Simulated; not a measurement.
**A breaking trace: 1-atom Ir bridge, between Ir (111) faces with pyramids**

Wanted: the geometry, energy and conductance at each step of a pull.

Calculated with an electronic-structure code; DFT PBE, plane waves, PAW; relaxation of a junction, electrodes held but for their tips, in the first sound run; inputs show where later runs differ.

## (1) Starting point

The cell holds 63 atoms: 63 Ir. Its edges and angles: a = 8.210 Å, b = 8.210 Å, c = 24.722 Å, α = 90.0°, β = 90.0°, γ = 60.0°. Electrodes: Ir (111) 3x3 face with a four-atom pyramid; the apex atoms were set 4.926 Å apart. Regions: lower lead, 31 atoms (31 Ir); bridge, 1 atom (1 Ir); upper lead, 31 atoms (31 Ir). The structure is stacked along c, and the current runs across the ab planes.

## (2) Relaxing the junction, displacement 0 Å

The bridge and the electrodes' tips relax, while 54 atoms stay at the lead's spacing, so that the ends still repeat as a lead.

Contents of input.yaml:

```yaml
crystal:
  lattice:
    - [8.2095097296, 0.0, 0.0]
    - [4.1047548648, 7.1096439784, 0.0]
    - [0.0, 0.0, 24.7220073378]
  atoms:
    - { symbol: Ir, position: [0.722222222, 0.722222222, 0.0] }
    - { symbol: Ir, position: [0.722222222, 0.055555556, 0.0] }
    - { symbol: Ir, position: [0.722222222, 0.388888889, 0.0] }
    - { symbol: Ir, position: [0.055555556, 0.722222222, 0.0] }
    - { symbol: Ir, position: [0.055555556, 0.055555556, 0.0] }
    - { symbol: Ir, position: [0.055555556, 0.388888889, 0.0] }
    - { symbol: Ir, position: [0.388888889, 0.722222222, 0.0] }
    - { symbol: Ir, position: [0.388888889, 0.055555556, 0.0] }
    - { symbol: Ir, position: [0.388888889, 0.388888889, 0.0] }
    - { symbol: Ir, position: [0.833333333, 0.833333333, 0.090378807] }
    - { symbol: Ir, position: [0.833333333, 0.166666667, 0.090378807] }
    - { symbol: Ir, position: [0.833333333, 0.5, 0.090378807] }
    - { symbol: Ir, position: [0.166666667, 0.833333333, 0.090378807] }
    - { symbol: Ir, position: [0.166666667, 0.166666667, 0.090378807] }
    - { symbol: Ir, position: [0.166666667, 0.5, 0.090378807] }
    - { symbol: Ir, position: [0.5, 0.833333333, 0.090378807] }
    - { symbol: Ir, position: [0.5, 0.166666667, 0.090378807] }
    - { symbol: Ir, position: [0.5, 0.5, 0.090378807] }
    - { symbol: Ir, position: [0.944444444, 0.944444444, 0.180757615] }
    - { symbol: Ir, position: [0.944444444, 0.277777778, 0.180757615] }
    - { symbol: Ir, position: [0.944444444, 0.611111111, 0.180757615] }
    - { symbol: Ir, position: [0.277777778, 0.944444444, 0.180757615] }
    - { symbol: Ir, position: [0.277777778, 0.277777778, 0.180757615] }
    - { symbol: Ir, position: [0.277777778, 0.611111111, 0.180757615] }
    - { symbol: Ir, position: [0.611111111, 0.944444444, 0.180757615] }
    - { symbol: Ir, position: [0.611111111, 0.277777778, 0.180757615] }
    - { symbol: Ir, position: [0.611111111, 0.611111111, 0.180757615] }
    - { symbol: Ir, position: [0.388888889, 0.388888889, 0.271136422] }
    - { symbol: Ir, position: [0.722222222, 0.388888889, 0.271136422] }
    - { symbol: Ir, position: [0.388888889, 0.722222222, 0.271136422] }
    - { symbol: Ir, position: [0.5, 0.5, 0.355188713] }
    - { symbol: Ir, position: [0.512180995, 0.5, 0.454810596] }
    - { symbol: Ir, position: [0.5, 0.5, 0.554432479] }
    - { symbol: Ir, position: [0.611111111, 0.611111111, 0.63848477] }
    - { symbol: Ir, position: [0.277777778, 0.611111111, 0.63848477] }
    - { symbol: Ir, position: [0.611111111, 0.277777778, 0.63848477] }
    - { symbol: Ir, position: [0.388888889, 0.388888889, 0.728863578] }
    - { symbol: Ir, position: [0.388888889, 0.722222222, 0.728863578] }
    - { symbol: Ir, position: [0.388888889, 0.055555556, 0.728863578] }
    - { symbol: Ir, position: [0.722222222, 0.388888889, 0.728863578] }
    - { symbol: Ir, position: [0.722222222, 0.722222222, 0.728863578] }
    - { symbol: Ir, position: [0.722222222, 0.055555556, 0.728863578] }
    - { symbol: Ir, position: [0.055555556, 0.388888889, 0.728863578] }
    - { symbol: Ir, position: [0.055555556, 0.722222222, 0.728863578] }
    - { symbol: Ir, position: [0.055555556, 0.055555556, 0.728863578] }
    - { symbol: Ir, position: [0.5, 0.5, 0.819242385] }
    - { symbol: Ir, position: [0.5, 0.833333333, 0.819242385] }
    - { symbol: Ir, position: [0.5, 0.166666667, 0.819242385] }
    - { symbol: Ir, position: [0.833333333, 0.5, 0.819242385] }
    - { symbol: Ir, position: [0.833333333, 0.833333333, 0.819242385] }
    - { symbol: Ir, position: [0.833333333, 0.166666667, 0.819242385] }
    - { symbol: Ir, position: [0.166666667, 0.5, 0.819242385] }
    - { symbol: Ir, position: [0.166666667, 0.833333333, 0.819242385] }
    - { symbol: Ir, position: [0.166666667, 0.166666667, 0.819242385] }
    - { symbol: Ir, position: [0.611111111, 0.611111111, 0.909621193] }
    - { symbol: Ir, position: [0.611111111, 0.944444444, 0.909621193] }
    - { symbol: Ir, position: [0.611111111, 0.277777778, 0.909621193] }
    - { symbol: Ir, position: [0.944444444, 0.611111111, 0.909621193] }
    - { symbol: Ir, position: [0.944444444, 0.944444444, 0.909621193] }
    - { symbol: Ir, position: [0.944444444, 0.277777778, 0.909621193] }
    - { symbol: Ir, position: [0.277777778, 0.611111111, 0.909621193] }
    - { symbol: Ir, position: [0.277777778, 0.944444444, 0.909621193] }
    - { symbol: Ir, position: [0.277777778, 0.277777778, 0.909621193] }
kpoints:
  mp_grid: { grid: [2, 2, 1] }
scf:
  occupations: { method: fermi_dirac, width: 0.1 }
hamiltonian:
  xc: pbe
relax:
  constraints:
    - { sites: [0, 1, 2, 3, 4, 5, 6, 7, 8, 9, 10, 11, 12, 13, 14, 15, 16, 17, 18, 19, 20, 21, 22, 23, 24, 25, 26, 36, 37, 38, 39, 40, 41, 42, 43, 44, 45, 46, 47, 48, 49, 50, 51, 52, 53, 54, 55, 56, 57, 58, 59, 60, 61, 62] }
  f_tol: 0.05
  max_steps: 45
```

The run is started by

```console
$ dft run input.yaml --threads 16 --pin off --max-ram 61440MiB --backend cuda --events-out ev --progress --plain --runs-dir out --max-vram 78GiB
```

Numbers of over 12 decimals in the logs are rounded to 6 here.

Output:

```text
Engine: dft, aarch64-unknown-linux-gnu
Pseudopotentials: kind: paw
Pseudopotential: Ir, paw, valence charge 17, recommended cutoff 420 eV (normal), Ir.paw
Functional definition: PBE
  parameter kappa = 0.804
  parameter beta = 0.066725
  exchange = pbe_x(kappa = kappa, mu = beta*pi^2/3)
  correlation = pbe_c(beta = beta)
[...]
Crystal: 63 atoms, lattice volume = 1442.942 Å³
Basis set: ecut = 420 eV, 28277 PW (Γ), exchange–correlation on 120×120×360 points (8 copies of the dense FFT grid, shifted against one another)
Bands: 643, of which v1, the nominal top of the filled ones, is band 536 counted from 1 (535 counted from 0)
Symmetry: 2 space group operations
Space group: C2 (ITA 5), of the structure as read, at distance tolerance 1.1e-4 Å
k-points: 3 of 4
Non-local potential: Ir, projectors of the file, l = 0: 3, l = 1: 2, l = 2: 2, l = 3: 1
PAW form: soft (Blöchl's): semilocal exchange-correlation on the pseudo side does not see the compensation charge
PAW one-centre angular grid: Ir, 590 points (default); XC on 64 Gauss nodes
Initial density: superposition of atomic densities (neutral atoms: chi_scale 0, normalization atom), corrected by the library's trained network
Initial wavefunctions: pseudopotential atomic-orbital guess
[...]
Functional: x = pbe(κ = 0.804, μ = 0.219515), c = pbe(β = 0.066725)
SCF iter   1: F=—  HF=-751893.116817 eV  |F-HF|=—  |Δ(HF+E_count)|=         —  Δρ=1.82e-2  dr2=9.75e1  ethr=1.77e-3  ⟨swp⟩=7.0  Hψ=7088  notcnv=0  defer=82
preconditioner: auto → LDOS  [metal: Δε(μ)=0.027 eV  Ē_g=5.919 eV  σ=0.100 eV  W_gap=0.07  n_scr=434 (ndim 8)  ℏωp=23.3 eV  f_vac=0.295  D(μ)=92.09/eV (n_scr^D=956)  β→1.0]
SCF iter   2: F=—  HF=-751894.061090 eV  |F-HF|=—  |Δ(HF+E_count)|=   9.44e-1  Δρ=4.41e-2  dr2=1.53e2  ethr=1.77e-3  ⟨swp⟩=2.0  Hψ=3279  notcnv=0  defer=97
[...]
SCF iter  11: F=-751892.073532 eV  HF=-751892.073550 eV  |F-HF|=1.80e-5  |Δ(HF+E_count)|=   1.89e-6  Δρ=1.88e-5  dr2=1.90e-5  ethr=5.84e-9  ⟨swp⟩=3.0  Hψ=4183  notcnv=0
SCF 1 converged in 11 iterations: F = -751892.073532 eV  dr2 = 1.90e-5
  greatest PAW one-centre occupation: 1.000 electrons in one spin orbital (limit 2), on the Ir atom at site 61 (counted from 0), in its partial waves of l = 0
relax step   1: F+E_penalty+E_count = -751892.07353190 eV  Δ(F+E_penalty+E_count) = +0.000e0 eV  max|allowed force component| = 2.173e0 eV/Å  Δτ_max = 0.0000 Å  (11 SCF iters, dr2 threshold 6.25e-5 eV, accepted)
[...]
iter 1 solved again at ethr=2.21e-3 eV; its pass at ethr=3.10e-3 eV (dr2=2.37e1 eV) is discarded
SCF iter   1: F=—  HF=-751893.919429 eV  |F-HF|=—  |Δ(HF+E_count)|=         —  Δρ=2.01e-2  dr2=2.18e1  ethr=2.21e-3  ⟨swp⟩=1.0  Hψ=6462  notcnv=0  defer=87
preconditioner: auto → LDOS  [metal: Δε(μ)=0.033 eV  Ē_g=6.071 eV  σ=0.100 eV  W_gap=0.08  n_scr=434 (ndim 8)  ℏωp=23.3 eV  f_vac=0.303  D(μ)=84.51/eV (n_scr^D=846)  β→1.0]
SCF iter   2: F=—  HF=-751893.439315 eV  |F-HF|=—  |Δ(HF+E_count)|=   4.80e-1  Δρ=8.27e-3  dr2=1.80e0  ethr=2.03e-3  ⟨swp⟩=2.0  Hψ=2880  notcnv=0  defer=89
[...]
SCF iter   9: F=-751893.079059 eV  HF=-751893.079072 eV  |F-HF|=1.31e-5  |Δ(HF+E_count)|=   1.72e-6  Δρ=1.75e-5  dr2=1.31e-5  ethr=9.34e-9  ⟨swp⟩=2.3  Hψ=6154  notcnv=0
SCF 2 converged in 9 iterations: F = -751893.079059 eV  dr2 = 1.31e-5
  greatest PAW one-centre occupation: 1.000 electrons in one spin orbital (limit 2), on the Ir atom at site 39 (counted from 0), in its partial waves of l = 0
relax step   2: F+E_penalty+E_count = -751893.07905906 eV  Δ(F+E_penalty+E_count) = -1.006e0 eV  max|allowed force component| = 1.655e0 eV/Å  Δτ_max = 0.1960 Å  (9 SCF iters, dr2 threshold 1.00e-4 eV, accepted)
[...]
SCF iter   1: F=—  HF=-751893.400700 eV  |F-HF|=—  |Δ(HF+E_count)|=         —  Δρ=6.28e-3  dr2=2.28e0  ethr=1.77e-3  ⟨swp⟩=3.7  Hψ=3343  notcnv=0  defer=93
[...]
SCF iter   7: F=-751893.333769 eV  HF=-751893.333781 eV  |F-HF|=1.19e-5  |Δ(HF+E_count)|=   3.67e-6  Δρ=2.39e-5  dr2=1.68e-5  ethr=9.34e-9  ⟨swp⟩=3.0  Hψ=6806  notcnv=0
SCF 3 converged in 7 iterations: F = -751893.333769 eV  dr2 = 1.68e-5
[...]
relax step   3: F+E_penalty+E_count = -751893.33376950 eV  Δ(F+E_penalty+E_count) = -2.547e-1 eV  max|allowed force component| = 2.128e-1 eV/Å  Δτ_max = 0.0782 Å  (7 SCF iters, dr2 threshold 1.00e-4 eV, accepted)
[...]
relax step   4: F+E_penalty+E_count = -751893.38523347 eV  Δ(F+E_penalty+E_count) = -5.146e-2 eV  max|allowed force component| = 2.078e-1 eV/Å  Δτ_max = 0.1944 Å  (7 SCF iters, dr2 threshold 2.83e-6 eV, accepted)
[...]
relax step   5: F+E_penalty+E_count = -751893.40922506 eV  Δ(F+E_penalty+E_count) = -2.399e-2 eV  max|allowed force component| = 2.056e-1 eV/Å  Δτ_max = 0.1962 Å  (8 SCF iters, dr2 threshold 2.70e-6 eV, accepted)
[...]
relax step   6: F+E_penalty+E_count = -751893.41791185 eV  Δ(F+E_penalty+E_count) = -8.687e-3 eV  max|allowed force component| = 1.223e-1 eV/Å  Δτ_max = 0.0498 Å  (6 SCF iters, dr2 threshold 4.03e-5 eV, accepted)
[...]
relax step   7: F+E_penalty+E_count = -751893.42019145 eV  Δ(F+E_penalty+E_count) = -2.280e-3 eV  max|allowed force component| = 6.798e-2 eV/Å  Δτ_max = 0.0162 Å  (5 SCF iters, dr2 threshold 5.29e-6 eV, accepted)
[...]
SCF 8 converged in 7 iterations: F = -751893.420646 eV  dr2 = 9.83e-8
relax step   8: F+E_penalty+E_count = -751893.42064605 eV  Δ(F+E_penalty+E_count) = -4.546e-4 eV  max|allowed force component| = 4.097e-2 eV/Å  Δτ_max = 0.0103 Å  (7 SCF iters, accepted)
SCF converged after 7 iterations
[...]
- { symbol: Ir, position: [0.722222222, 0.388888889, -2.142857062427593e-10] }
    - { symbol: Ir, position: [0.055556, 0.722222222, -2.142857062427593e-10] }
    - { symbol: Ir, position: [0.055556, 0.055555556, -2.142857062427593e-10] }
    - { symbol: Ir, position: [0.055556, 0.388888889, -2.142857062427593e-10] }
    - { symbol: Ir, position: [0.388888889, 0.722222222, -2.142857062427593e-10] }
    - { symbol: Ir, position: [0.388889, 0.055555556, -2.142857062427593e-10] }
    - { symbol: Ir, position: [0.388889, 0.388888889, -2.142857062427593e-10] }
    - { symbol: Ir, position: [0.833333, 0.833333333, 0.090379] }
    - { symbol: Ir, position: [0.833333, 0.166666667, 0.090379] }
    - { symbol: Ir, position: [0.833333, 0.500000, 0.090379] }
    - { symbol: Ir, position: [0.166667, 0.833333333, 0.090379] }
    - { symbol: Ir, position: [0.166667, 0.166666667, 0.090379] }
    - { symbol: Ir, position: [0.166667, 0.500000, 0.090379] }
    - { symbol: Ir, position: [0.500000, 0.833333333, 0.090379] }
    - { symbol: Ir, position: [0.500000, 0.166666667, 0.090379] }
    - { symbol: Ir, position: [0.5, 0.500000, 0.090379] }
    - { symbol: Ir, position: [0.944444, 0.944444444, 0.180758] }
    - { symbol: Ir, position: [0.944444, 0.277778, 0.180758] }
    - { symbol: Ir, position: [0.9444444445, 0.611111111, 0.180758] }
    - { symbol: Ir, position: [0.277777778, 0.944444444, 0.180758] }
    - { symbol: Ir, position: [0.277778, 0.277778, 0.180758] }
    - { symbol: Ir, position: [0.277778, 0.611111111, 0.180758] }
    - { symbol: Ir, position: [0.611111, 0.944444444, 0.180758] }
    - { symbol: Ir, position: [0.611111111, 0.277778, 0.180758] }
    - { symbol: Ir, position: [0.611111111, 0.611111111, 0.180758] }
    - { symbol: Ir, position: [0.397413, 0.395929, 0.267392] }
    - { symbol: Ir, position: [0.704378, 0.398129, 0.267780] }
    - { symbol: Ir, position: [0.397063, 0.706063, 0.267300] }
    - { symbol: Ir, position: [0.494067, 0.500440, 0.356290] }
    - { symbol: Ir, position: [0.567507, 0.500000, 0.454811] }
    - { symbol: Ir, position: [0.494507, 0.499560, 0.553332] }
    - { symbol: Ir, position: [0.602508, 0.601871, 0.641841] }
    - { symbol: Ir, position: [0.293342, 0.604071, 0.642229] }
    - { symbol: Ir, position: [0.603125, 0.293937, 0.642321] }
    - { symbol: Ir, position: [0.388889, 0.388888889, 0.728864] }
    - { symbol: Ir, position: [0.388888889, 0.722222222, 0.728864] }
    - { symbol: Ir, position: [0.388889, 0.055555556, 0.728864] }
    - { symbol: Ir, position: [0.722222222, 0.388888889, 0.728864] }
    - { symbol: Ir, position: [0.722222, 0.722222222, 0.728864] }
    - { symbol: Ir, position: [0.722222222, 0.055555556, 0.728864] }
[...]
- { symbol: Ir, position: [0.166667, 0.500000, 0.819242] }
    - { symbol: Ir, position: [0.166667, 0.833333333, 0.819242] }
    - { symbol: Ir, position: [0.166667, 0.166666667, 0.819242] }
    - { symbol: Ir, position: [0.611111111, 0.611111111, 0.909621] }
    - { symbol: Ir, position: [0.611111, 0.944444444, 0.909621] }
    - { symbol: Ir, position: [0.611111111, 0.277778, 0.909621] }
    - { symbol: Ir, position: [0.9444444445, 0.611111111, 0.909621] }
    - { symbol: Ir, position: [0.944444, 0.944444444, 0.909621] }
    - { symbol: Ir, position: [0.944444, 0.277778, 0.909621] }
    - { symbol: Ir, position: [0.277778, 0.611111111, 0.909621] }
    - { symbol: Ir, position: [0.277777778, 0.944444444, 0.909621] }
    - { symbol: Ir, position: [0.277778, 0.277778, 0.909621] }
```

It took 9.4 s on 1 × NVIDIA GB200 with 16 threads of Arm Neoverse V2, shared host; peak memory 1.5 GiB.

Relaxation path:

```csv
step,energy less that of the first step (eV),largest force component (eV/Å)
1,0.0000,2.1728
2,-1.0055,1.6548
3,-1.2602,0.2128
4,-1.3117,0.2078
5,-1.3357,0.2056
6,-1.3444,0.1223
7,-1.3467,0.0680
8,-1.3471,0.0410
```

Forces are held to the 2 operations that the run works with; a distortion that breaks them can't arise in this run.

The atoms that moved most (Å):

```csv
atom,dx,dy,dz,length
Ir32,0.454,0.000,0.000,0.454
Ir34,-0.109,-0.066,0.083,0.152
Ir29,-0.109,0.066,-0.083,0.152
Ir36,0.001,0.115,0.095,0.149
Ir30,0.001,-0.115,-0.095,0.149
Ir35,0.099,-0.050,0.093,0.144
Ir28,0.099,0.050,-0.093,0.144
Ir31,-0.047,0.003,0.027,0.054
```

This step gave:

```
energy at zero smearing : -751891.9869 eV
```

The largest force component on a free atom ends at 0.041 eV/Å, under the limit of 0.05. The apex atoms end 4.87 Å apart, and their nearest bridge atoms lie at 2.51 Å (Ir–Ir) and 2.51 Å (Ir–Ir).

[end of part 1 of 7]

[Logs are printed without paths, hosts, clocks, repeated set-up lines and the standing remarks that a program may print on its own settings, such as how far it seeks lower states.]

[Hosts, paths, dates, database ids (printed as entryN), source tags and the programs' standing remarks are cut or masked in the printed files.]
